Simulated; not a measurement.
# Calculated records

### The 2H-WSTe bilayer (2H stacking) under a gate

The cell holds 6 atoms: 2 Te, 2 W and 2 S. Its edges and angles: a = 3.325 Å, b = 3.325 Å, c = 50.482 Å, α = 90.0°, β = 90.0°, γ = 120.0°. Regions: layer 1: 2H-WSTe, 3 atoms (1 Te, 1 W and 1 S); layer 2: 2H-WSTe, 3 atoms (1 Te, 1 W and 1 S). Vacuum lies along c.

```xyz
6
Lattice="3.3250 0.0000 0.0000 -1.6625 2.8796 0.0000 0.0000 0.0000 50.4817" Properties=species:S:1:pos:R:3
Te    0.0000    1.9197   20.3000
W     0.0000    0.0000   22.2198
S     0.0000    1.9197   23.7077
Te    0.0000    0.0000   26.7727
W     0.0000    1.9197   28.6946
S     0.0000    0.0000   30.1817
```

- method: plane-wave DFT, PBE-D3(BJ), built-in PAW (and 2 further levels or steps)
- program: unnamed code
- settings of one run: cutoff 420 eV, 48×48×1 k-mesh, Fermi-Dirac occupations, smearing width 0.02585 eV, 2 layers, stack 2H-WSTe bilayer (2H stacking), gates one, above, added electrons 0, PAW set soft 2, distance from the layer to a gate 5 Å
- cost: 12 runs, 72 min in all on 4 threads of Arm Neoverse V1, shared host (the runs of this entry)
- notes: The program’s warnings: xc potential rough in thin density. Spin-orbit coupling is left out, which matters for the bands of elements this heavy.
- gap with uncharged gates: 0.110 eV
- gate voltage at 10×10¹³ holes per cm²: -7.34 V
- gate voltage at 10×10¹³ electrons per cm²: +8.12 V
- total capacitance near 8×10¹³ holes per cm²: 2.17 µF/cm²

Putting 10×10¹³ holes per cm² on the layer takes -7.34 V on the gate; how far the Fermi level moves against the bands is taken for single layers without spin and with an even electron count alone. Plates 5 Å apart would give 1.77 µF/cm² in vacuum; the computed total runs from 1.9 to 2.20 µF/cm². A value over that of the plates means that the screening charge has its centre outside the outer atoms; a low density of states works the other way.

[Logs are printed without paths, hosts, clocks, repeated set-up lines and the standing remarks that a program may print on its own settings, such as how far it seeks lower states.]

[Hosts, paths, dates, database ids (printed as entryN), source tags and the programs' standing remarks are cut or masked in the printed files.]

[Maps of the electrostatic potential energy from the program leave out the sawtooth potential of an applied field or a dipole correction, so their vacuum need not be flat; planar profiles and work functions include it.]
